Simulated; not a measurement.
**1T-HfS2 bilayer (AA) in a perpendicular field**

What dipole does a perpendicular field induce in the 1T-HfS2 bilayer (AA), and does the gap follow? A positive field points along +c.

Program: an electronic-structure code. Level of theory: plane-wave DFT, PBE-D3(BJ), built-in PAW. Results are calculated unless marked as measured.

## Step 1: The starting structure

The cell holds 6 atoms: 4 S and 2 Hf. Cell: a = 3.640 Å, b = 3.640 Å, c = 49.824 Å, α = 90.0°, β = 90.0°, γ = 120.0°. Regions: layer 1: 1T-HfS2, 3 atoms (2 S and 1 Hf); layer 2: 1T-HfS2, 3 atoms (2 S and 1 Hf). Vacuum lies along c.

## Step 2: Relaxing the slab

The starting cell is a guess, so the in-plane lattice and the atoms are relaxed first, with the slab cut off from its images along the normal.

input.yaml

```yaml
crystal:
  lattice:
    - [3.64, 0.0, 0.0]
    - [-1.82, 3.1523324698, 0.0]
    - [0.0, 0.0, 49.824318383]
  atoms:
    - { symbol: S, position: [0.6666666667, 0.3333333333, 0.4054245127] }
    - { symbol: Hf, position: [0.0, 0.0, 0.437659366] }
    - { symbol: S, position: [0.3333333333, 0.6666666667, 0.4698942194] }
    - { symbol: S, position: [0.6666666667, 0.3333333333, 0.5301057806] }
    - { symbol: Hf, position: [0.0, 0.0, 0.562340634] }
    - { symbol: S, position: [0.3333333333, 0.6666666667, 0.5945754873] }
  periodic: [true, true, false]
kpoints:
  mp_grid: { grid: [12, 12, 1] }
hamiltonian:
  xc: pbe
  dispersion: d3bj
scf:
  occupations: { method: fermi_dirac, width: 0.05 }
  convergence: { dr2_threshold: 1.0e-09 }
relax:
  f_tol: 0.004
  max_steps: 90
  cell: {}
output:
  write_potential: true
  write_density: true
  volumetric_format: npy
```

The run is started by

```sh
> dft run input.yaml --threads 4 --pin off --max-ram 8192MiB --backend cpu --events-out ev --progress --plain --runs-dir out
```

Numbers of over 12 decimals in the logs are rounded to 6 here.

What it wrote:

```text
Warning: relax.cell: scf.convergence.dr2_threshold = 1e-9 eV is looser than the 1.59022901987e-10 eV advised for a relaxation that steers and ends on the stress (1e-10 eV for each atom of the cell: 6, times the square of relax.cell.stress_2d_tol = 0.05 N/m over 19.4 Å (the atoms' height at the walk's start and 5 Å past either face), 2.574e-2 GPa, over a crystal's default 0.05). What an SCF threshold leaves in a stress goes as its square root, and in the free energy as the threshold itself, and one threshold admits the most on a small cell: [figures from the program's tests cut] Set scf.convergence.dr2_threshold to 1.59022901987e-10 eV or tighter. [rest of the remark cut]
Engine: dft, x86_64-unknown-linux-gnu
Pseudopotentials: kind: paw
Pseudopotential: S, paw, valence charge 6, recommended cutoff 420 eV (normal), S.paw
Pseudopotential: Hf, paw, valence charge 26, recommended cutoff 420 eV (normal), Hf.paw
Functional definition: PBE
  parameter kappa = 0.804
  parameter beta = 0.066725
  exchange = pbe_x(kappa = kappa, mu = beta*pi^2/3)
  correlation = pbe_c(beta = beta)
Crystal: 6 atoms, lattice volume = 571.709 Å³
Basis set: ecut = 420 eV, 11003 PW (Γ), exchange–correlation on 50×50×720 points (8 copies of the dense FFT grid, shifted against one another)
Bands: 46, of which v1, the nominal top of the filled ones, is band 38 counted from 1 (37 counted from 0)
Symmetry: 12 space group operations
Space group: P-3m1 (ITA 164), of the structure as read, at distance tolerance 8.3e-5 Å
k-points: 19 of 144
Non-local potential: S, projectors of the file, l = 0: 2, l = 1: 2, l = 2: 2
Non-local potential: Hf, projectors of the file, l = 0: 3, l = 1: 2, l = 2: 2, l = 3: 3
PAW form: soft (Blöchl's): semilocal exchange-correlation on the pseudo side does not see the compensation charge
PAW one-centre angular grid: S, 110 points (default); XC on 64 Gauss nodes
PAW one-centre angular grid: Hf, 590 points (default); XC on 64 Gauss nodes
Initial density: superposition of atomic densities (neutral atoms: chi_scale 0, normalization atom), corrected by the library's trained network
Initial wavefunctions: pseudopotential atomic-orbital guess
Functional: x = pbe(κ = 0.804, μ = 0.219515), c = pbe(β = 0.066725)
SCF iter   1: F=—  HF=-35061.425640 eV  |F-HF|=—  |Δ(HF+E_count)|=         —  Δρ=7.61e-4  dr2=7.31e-3  ethr=1.77e-3  ⟨swp⟩=10.7  Hψ=4826  notcnv=0  defer=6
preconditioner: auto → Resta (q_TF=auto, 1.949 Å⁻¹)  ε∞=2.1  [insulator: Δε(μ)=0.763 eV  Ē_g=11.515 eV  σ=0.050 eV  W_gap=1.00  n_scr=30 (ndim 8)  ℏωp=12.0 eV  f_vac=0.743  D(μ)=0.00/eV (n_scr^D=0)  ε∞_Penn≈2.1  vacuum switching on, ρ_ref=9.6e-3 e/Å³]
SCF iter   2: F=—  HF=-35061.428252 eV  |F-HF|=—  |Δ(HF+E_count)|=   2.61e-3  Δρ=5.34e-4  dr2=8.98e-3  ethr=9.62e-6  ⟨swp⟩=4.0  Hψ=2758  notcnv=0  defer=44
SCF iter   3: F=—  HF=-35061.427736 eV  |F-HF|=—  |Δ(HF+E_count)|=   5.16e-4  Δρ=3.02e-4  dr2=1.43e-3  ethr=9.62e-6  ⟨swp⟩=2.4  Hψ=1070  notcnv=0  defer=44
SCF iter   4: F=—  HF=-35061.428043 eV  |F-HF|=—  |Δ(HF+E_count)|=   3.06e-4  Δρ=1.20e-4  dr2=9.42e-5  ethr=1.88e-6  ⟨swp⟩=2.9  Hψ=1180  notcnv=0  defer=44
SCF iter   5: F=—  HF=-35061.428354 eV  |F-HF|=—  |Δ(HF+E_count)|=   3.11e-4  Δρ=3.26e-5  dr2=1.46e-5  ethr=1.24e-7  ⟨swp⟩=3.4  Hψ=1788  notcnv=0  defer=44
SCF iter   6: F=—  HF=-35061.428354 eV  |F-HF|=—  |Δ(HF+E_count)|=   4.81e-7  Δρ=1.35e-5  dr2=9.38e-7  ethr=1.92e-8  ⟨swp⟩=2.9  Hψ=1617  notcnv=0  defer=44
SCF iter   7: F=—  HF=-35061.428414 eV  |F-HF|=—  |Δ(HF+E_count)|=   5.96e-5  Δρ=3.94e-6  dr2=7.24e-8  ethr=1.23e-9  ⟨swp⟩=2.8  Hψ=1667  notcnv=0  defer=44
SCF iter   8: F=—  HF=-35061.428414 eV  |F-HF|=—  |Δ(HF+E_count)|=   1.32e-7  Δρ=7.46e-7  dr2=3.61e-9  ethr=9.52e-11  ⟨swp⟩=3.1  Hψ=1825  notcnv=0  defer=44
SCF iter   9: F=—  HF=-35061.428414 eV  |F-HF|=—  |Δ(HF+E_count)|=   1.18e-8  Δρ=4.89e-7  dr2=1.13e-9  ethr=1.32e-12  ⟨swp⟩=11.9  Hψ=7799  notcnv=0
SCF iter  10: F=-35061.428414 eV  HF=-35061.428414 eV  |F-HF|=1.62e-9  |Δ(HF+E_count)|=   1.21e-8  Δρ=1.43e-7  dr2=1.19e-10  ethr=1.32e-12  ⟨swp⟩=10.1  Hψ=6325  notcnv=0
SCF 1 converged in 10 iterations: F = -35061.428414 eV  dr2 = 1.19e-10
  greatest PAW one-centre occupation: 0.999 electrons in one spin orbital (limit 2), on the Hf atom at site 4 (counted from 0), in its partial waves of l = 0
relax step   1: F+E_penalty+E_count = -35061.42841428 eV  Δ(F+E_penalty+E_count) = +0.000e0 eV  max|allowed force component| = 1.752e0 eV/Å  Δτ_max = 0.0000 Å  P = -8.290 N/m  Ω = 571.709 Å³  fix = [c, alpha, beta]  reactions: c -0.000 N/m  (10 SCF iters, accepted)
Crystal: 6 atoms, lattice volume = 564.605 Å³
Basis set: ecut = 420 eV, 10895 PW (Γ), exchange–correlation on 50×50×720 points (8 copies of the dense FFT grid, shifted against one another)
Initial density: handed on by an earlier stage of this run
Initial wavefunctions: those handed on with the density
iter 1 solved again at ethr=7.32e-4 eV; its pass at ethr=3.10e-3 eV (dr2=5.57e-1 eV) is discarded
SCF iter   1: F=—  HF=-35062.112859 eV  |F-HF|=—  |Δ(HF+E_count)|=         —  Δρ=5.58e-3  dr2=6.71e-1  ethr=7.32e-4  ⟨swp⟩=2.4  Hψ=5854  notcnv=0
eigensolver tolerance schedule calibrated: the retry pair's looser diagonalisation under-reported the residual by θ = 0.17 (0.27/decade); ethr = c·dr2/N_el runs at the constant in force after the calibration composes with the one it found (an armed cap, an earlier calibration), c = 1.4e-2
preconditioner: auto → Resta (q_TF=auto, 1.953 Å⁻¹)  ε∞=2.1  [insulator: Δε(μ)=1.150 eV  Ē_g=11.757 eV  σ=0.050 eV  W_gap=1.00  n_scr=30 (ndim 8)  ℏωp=12.1 eV  f_vac=0.751  D(μ)=0.00/eV (n_scr^D=0)  ε∞_Penn≈2.1  vacuum switching on, ρ_ref=1.0e-2 e/Å³]
SCF iter   2: F=—  HF=-35061.981616 eV  |F-HF|=—  |Δ(HF+E_count)|=   1.31e-1  Δρ=2.66e-3  dr2=8.48e-2  ethr=1.19e-4  ⟨swp⟩=6.3  Hψ=2956  notcnv=0
SCF iter   3: F=—  HF=-35061.961168 eV  |F-HF|=—  |Δ(HF+E_count)|=   2.04e-2  Δρ=1.08e-3  dr2=7.53e-3  ethr=1.51e-5  ⟨swp⟩=3.8  Hψ=2411  notcnv=0  defer=5
SCF iter   4: F=—  HF=-35061.960038 eV  |F-HF|=—  |Δ(HF+E_count)|=   1.13e-3  Δρ=4.22e-4  dr2=2.64e-3  ethr=1.34e-6  ⟨swp⟩=3.4  Hψ=2153  notcnv=0  defer=5
SCF iter   5: F=—  HF=-35061.959787 eV  |F-HF|=—  |Δ(HF+E_count)|=   2.51e-4  Δρ=2.05e-4  dr2=9.57e-4  ethr=4.69e-7  ⟨swp⟩=3.6  Hψ=1948  notcnv=0  defer=5
SCF iter   6: F=—  HF=-35061.959708 eV  |F-HF|=—  |Δ(HF+E_count)|=   7.93e-5  Δρ=8.80e-5  dr2=3.69e-5  ethr=1.70e-7  ⟨swp⟩=3.8  Hψ=2039  notcnv=0  defer=5
SCF iter   7: F=—  HF=-35061.959785 eV  |F-HF|=—  |Δ(HF+E_count)|=   7.76e-5  Δρ=3.07e-5  dr2=4.92e-6  ethr=6.55e-9  ⟨swp⟩=3.4  Hψ=2062  notcnv=0  defer=5
[...]
SCF iter   2: F=—  HF=-35062.044268 eV  |F-HF|=—  |Δ(HF+E_count)|=   1.56e-2  Δρ=3.14e-3  dr2=1.57e-1  ethr=3.27e-4  ⟨swp⟩=4.6  Hψ=1828  notcnv=0
SCF iter   3: F=—  HF=-35062.034087 eV  |F-HF|=—  |Δ(HF+E_count)|=   1.02e-2  Δρ=2.53e-3  dr2=6.85e-2  ethr=2.07e-4  ⟨swp⟩=4.4  Hψ=1722  notcnv=0
SCF iter   4: F=—  HF=-35062.030201 eV  |F-HF|=—  |Δ(HF+E_count)|=   3.89e-3  Δρ=1.05e-3  dr2=9.29e-3  ethr=9.01e-5  ⟨swp⟩=2.5  Hψ=1353  notcnv=0  defer=22
SCF iter   5: F=—  HF=-35062.029807 eV  |F-HF|=—  |Δ(HF+E_count)|=   3.94e-4  Δρ=3.38e-4  dr2=4.45e-4  ethr=1.22e-5  ⟨swp⟩=3.1  Hψ=1625  notcnv=0  defer=22
SCF iter   6: F=—  HF=-35062.029914 eV  |F-HF|=—  |Δ(HF+E_count)|=   1.06e-4  Δρ=9.06e-5  dr2=6.17e-5  ethr=5.85e-7  ⟨swp⟩=3.2  Hψ=2015  notcnv=0  defer=23
SCF iter   7: F=—  HF=-35062.030013 eV  |F-HF|=—  |Δ(HF+E_count)|=   9.93e-5  Δρ=2.94e-5  dr2=2.95e-6  ethr=8.11e-8  ⟨swp⟩=3.1  Hψ=1996  notcnv=0  defer=23
SCF iter   8: F=—  HF=-35062.030060 eV  |F-HF|=—  |Δ(HF+E_count)|=   4.70e-5  Δρ=2.07e-5  dr2=2.26e-6  ethr=3.88e-9  ⟨swp⟩=2.9  Hψ=1833  notcnv=0  defer=23
SCF iter   9: F=—  HF=-35062.030059 eV  |F-HF|=—  |Δ(HF+E_count)|=   7.32e-7  Δρ=5.01e-6  dr2=1.35e-7  ethr=2.97e-9  ⟨swp⟩=2.8  Hψ=1880  notcnv=0  defer=23
SCF iter  10: F=—  HF=-35062.030059 eV  |F-HF|=—  |Δ(HF+E_count)|=   3.92e-8  Δρ=6.17e-7  dr2=2.84e-9  ethr=1.77e-10  ⟨swp⟩=2.9  Hψ=1951  notcnv=0  defer=23
SCF iter  11: F=-35062.030059 eV  HF=-35062.030059 eV  |F-HF|=3.86e-10  |Δ(HF+E_count)|=   2.43e-9  Δρ=1.89e-7  dr2=7.17e-10  ethr=1.32e-12  ⟨swp⟩=12.5  Hψ=7624  notcnv=0
SCF 3 converged in 11 iterations: F = -35062.030059 eV  dr2 = 7.17e-10
relax step   3: F+E_penalty+E_count = -35062.03005911 eV  Δ(F+E_penalty+E_count) = -7.027e-2 eV  max|allowed force component| = 5.960e-2 eV/Å  Δτ_max = 0.1917 Å  P = -0.584 N/m  Ω = 564.592 Å³  energy of the carried Pulay correction = +2.101e-4 eV  fix = [c, alpha, beta]  reactions: c -0.000 N/m  (11 SCF iters, accepted)
[...]
relax step   4: F+E_penalty+E_count = -35062.02275494 eV  Δ(F+E_penalty+E_count) = +7.304e-3 eV  max|allowed force component| = 9.798e-2 eV/Å  Δτ_max = 0.1567 Å  P = +0.082 N/m  Ω = 562.532 Å³  energy of the carried Pulay correction = +2.714e-4 eV  fix = [c, alpha, beta]  (12 SCF iters, rejected (line search))
[...]
relax step   5: F+E_penalty+E_count = -35062.03392120 eV  Δ(F+E_penalty+E_count) = -3.862e-3 eV  max|allowed force component| = 1.395e-2 eV/Å  Δτ_max = 0.0471 Å  P = -0.011 N/m  Ω = 563.067 Å³  energy of the carried Pulay correction = +2.555e-4 eV  fix = [c, alpha, beta]  reactions: c -0.000 N/m  (11 SCF iters, accepted)
[...]
relax step   6: F+E_penalty+E_count = -35062.03419955 eV  Δ(F+E_penalty+E_count) = -2.783e-4 eV  max|allowed force component| = 1.436e-3 eV/Å  Δτ_max = 0.0138 Å  P = -0.007 N/m  Ω = 562.879 Å³  energy of the carried Pulay correction = +2.611e-4 eV  fix = [c, alpha, beta]  reactions: c -0.000 N/m  (9 SCF iters, accepted)
Initial wavefunctions: pseudopotential atomic-orbital guess (no wavefunctions were taken with the density)
iter 1 solved again at ethr=1.08e-7 eV; its pass at ethr=3.10e-3 eV (dr2=8.20e-5 eV) is discarded
SCF iter   1: F=—  HF=-35062.033968 eV  |F-HF|=—  |Δ(HF+E_count)|=         —  Δρ=6.83e-6  dr2=4.29e-8  ethr=1.08e-7  ⟨swp⟩=6.6  Hψ=9805  notcnv=0
SCF iter   2: F=—  HF=-35062.033918 eV  |F-HF|=—  |Δ(HF+E_count)|=   5.02e-5  Δρ=4.36e-6  dr2=4.49e-8  ethr=5.65e-11  ⟨swp⟩=5.0  Hψ=3392  notcnv=0
SCF iter   3: F=—  HF=-35062.033918 eV  |F-HF|=—  |Δ(HF+E_count)|=   1.15e-9  Δρ=2.16e-6  dr2=7.21e-9  ethr=5.65e-11  ⟨swp⟩=2.1  Hψ=1553  notcnv=0
SCF iter   4: F=—  HF=-35062.033918 eV  |F-HF|=—  |Δ(HF+E_count)|=   7.60e-9  Δρ=9.05e-7  dr2=4.38e-9  ethr=9.48e-12  ⟨swp⟩=3.1  Hψ=1905  notcnv=0
SCF iter   5: F=-35062.033918 eV  HF=-35062.033918 eV  |F-HF|=4.37e-11  |Δ(HF+E_count)|=  4.58e-10  Δρ=2.72e-7  dr2=1.89e-10  ethr=1.32e-12  ⟨swp⟩=15.3  Hψ=8325  notcnv=0
SCF 7 converged in 5 iterations: F = -35062.033918 eV  dr2 = 1.89e-10
relax step   7: F+E_penalty+E_count = -35062.03391789 eV  Δ(F+E_penalty+E_count) = +2.817e-4 eV  max|allowed force component| = 1.442e-3 eV/Å  Δτ_max = 0.0000 Å  P = -0.005 N/m  Ω = 562.879 Å³  fix = [c, alpha, beta]  reactions: c -0.000 N/m  stress off target by 4.59e-3 N/m on what of the cell is left free  SCF on the basis re-selected at this cell (its energy is not comparable with the rows above)  (5 SCF iters)
basis re-selected at this cell: Δ(F+E_penalty+E_count) = +2.817e-4 eV, ΔP = +0.002 N/m vs the last step (what re-selecting the basis moved, of the pressure what is left beyond the Pulay correction that the steps carried, after the strain that the cell walked since its last selection, with what the two solves' SCF thresholds leave and, on support functions, any second-order correction that the steps lacked; it is no m [...]
SCF converged after 5 iterations
Free energy (F): -35062.033918 eV
Harris-Foulkes:  -35062.033918 eV  (|F-HF|=4.37e-11)
Internal energy: -35062.033917 eV  (E = F + TS)
E sigma→0 (E₀):  -35062.033917 eV
Entropy (-TS):   -0.000001 eV (-0.000 meV/atom)
Fermi energy:    -5.774203 eV
--- Per-component energies (eV) ---
  E_band       = -1579.634409
  E_kinetic    = 1269.161957
  E_local      = -429405.519495  (includes V_loc(G=0)·N_el)
  E_nonlocal   = -2373.633025
  E_hartree    = 213491.003782
  E_xc         = -988.336461
  E_vxc        = -881.747614  (∫ρ·V_xc dr)
  E_paw        = -16254.931116  (= ΣΔE_a)
  E_vpaw       = 2830.097171  (= ΣTr[D̂ρ^β])
  E_aug_tail   = 0.000004  (compensation charges beyond the density's cutoff)
  E_ewald      = 199201.907340
  E_disp       = -1.686901  (pairwise vdW)
  E_smearing   = -0.000001  (= −TS)
  E_closure    = 0.000000  (closes the sum)
  Σ components = -35062.033918   (vs F -35062.033918, Δ=0.00e0)
--- Forces (eV/Å), atoms counted from 1 ---
  atom   1  S     -0.00000000     0.00000000     0.00124553
  atom   2  Hf     0.00000000    -0.00000000     0.00144169
  atom   3  S      0.00000000    -0.00000000     0.00015200
  atom   4  S      0.00000000     0.00000000    -0.00015200
  atom   5  Hf     0.00000000     0.00000000    -0.00144169
  atom   6  S     -0.00000000    -0.00000000    -0.00124553
  max |Σ_I F_I| component: 4.34e-19 eV/Å
--- 2D stress c σ (N/m, compression-positive) ---
       -0.004590       0.000000       0.000000
        0.000000      -0.004590      -0.000000
        0.000000      -0.000000      -0.000000
  P = ½ c Tr σ = -0.0046 N/m
--- Band table (eV; the first three rows and the last of 19) ---
  k-point 0: bands = [... 34 lower, -6.3996, -6.3996, -6.3150, -6.3150, -4.2986, -4.2986, -4.2716, -4.2716, ... 4 higher]
  k-point 1: bands = [... 34 lower, -6.8307, -6.6099, -6.5918, -6.5109, -4.2790, -4.2462, -4.0442, -4.0163, ... 4 higher]
  k-point 2: bands = [... 34 lower, -7.0883, -7.0023, -6.8881, -6.5596, -4.4423, -4.4214, -3.5123, -3.5016, ... 4 higher]
  k-point 18: bands = [... 34 lower, -8.3510, -8.1599, -8.1599, -8.0281, -3.5676, -3.4602, -2.8458, -2.8458, ... 4 higher]
  the weakly bound empty levels are not read free of the cell's end (no_gap_told)
--- Relaxed structure (6 steps of the walk, 5 accepted, 1 SCFs on fresh bases) ---
  F+E_penalty+E_count = -35062.03391789 eV   max|allowed force component| = 1.442e-3 eV/Å   (the final SCF, on the basis selected at the relaxed cell)
  cell:  # Å, volume = 562.8794 Å³
    - [3.611783, 0, 0]
    - [-1.805892, 3.127896, 0]
    - [0, 0, 49.824318383]
  atoms:
    - { symbol: S, position: [0.666667, 0.333333, 0.412599] }
    - { symbol: Hf, position: [-4.2585402390682384e-18, 0, 0.441863] }
    - { symbol: S, position: [0.333333, 0.666667, 0.471064] }
    - { symbol: S, position: [0.666667, 0.333333, 0.528936] }
    - { symbol: Hf, position: [4.258540239068243e-18, 0, 0.558137] }
    - { symbol: S, position: [0.333333, 0.666667, 0.587401] }
```

It took 1.9 min on 4 threads of Intel Xeon at 2.70GHz, shared host; peak memory 1.3 GiB.

Step by step:

| step | energy less that of the first step (eV) | largest force component (eV/Å) | volume (Å³) |
| --- | --- | --- | --- |
| 1 | 0.0000 | 1.7522 | 571.71 |
| 2 | -0.5314 | 0.5714 | 564.60 |
| 3 | -0.6016 | 0.0596 | 564.59 |
| 4 | -0.5943 | 0.0980 | 562.53 |
| 5 | -0.6055 | 0.0140 | 563.07 |
| 6 | -0.6058 | 0.0014 | 562.88 |
| 7* | -0.6055 | 0.0014 | 562.88 |

Relaxation steps marked * repeat the geometry before them on a plane-wave basis chosen anew for their cell, so energy and pressure can jump there. Relaxation step 4 was tried and not accepted.

Forces are held to the 12 operations that the run works with; a distortion that breaks them can't arise in this run.

| cell as run | before | after | change |
| --- | --- | --- | --- |
| a (Å) | 3.640 | 3.612 | -0.8 % |
| b (Å) | 3.640 | 3.612 | -0.8 % |

The atoms that moved most (Å, along periodic axes as changes of fractional coordinates times the final cell, across vacuum about the mean position):

| atom | dx | dy | dz | length |
| --- | --- | --- | --- | --- |
| S1 | 0.000 | 0.000 | 0.357 | 0.357 |
| S6 | 0.000 | 0.000 | -0.357 | 0.357 |
| Hf2 | 0.000 | 0.000 | 0.209 | 0.209 |
| Hf5 | 0.000 | 0.000 | -0.209 | 0.209 |
| S4 | 0.000 | 0.000 | -0.058 | 0.058 |
| S3 | 0.000 | 0.000 | 0.058 | 0.058 |

Final coordinates:

```xyz
6
Lattice="3.6118 0.0000 0.0000 -1.8059 3.1279 0.0000 0.0000 0.0000 49.8243" Properties=species:S:1:pos:R:3
S     1.8059    1.0426   20.5575
Hf    0.0000    0.0000   22.0155
S     0.0000    2.0853   23.4705
S     1.8059    1.0426   26.3539
Hf    0.0000    0.0000   27.8088
S     0.0000    2.0853   29.2668
```

The lattice constant a goes from 3.640 to 3.612 Å.

(Continued in part 2 of 3.)

[Logs are printed without paths, hosts, clocks, repeated set-up lines and the standing remarks that a program may print on its own settings, such as how far it seeks lower states.]

[Hosts, paths, dates, database ids (printed as entryN), source tags and the programs' standing remarks are cut or masked in the printed files.]

[Maps of the electrostatic potential energy from the program leave out the sawtooth potential of an applied field or a dipole correction, so their vacuum need not be flat; planar profiles and work functions include it.]
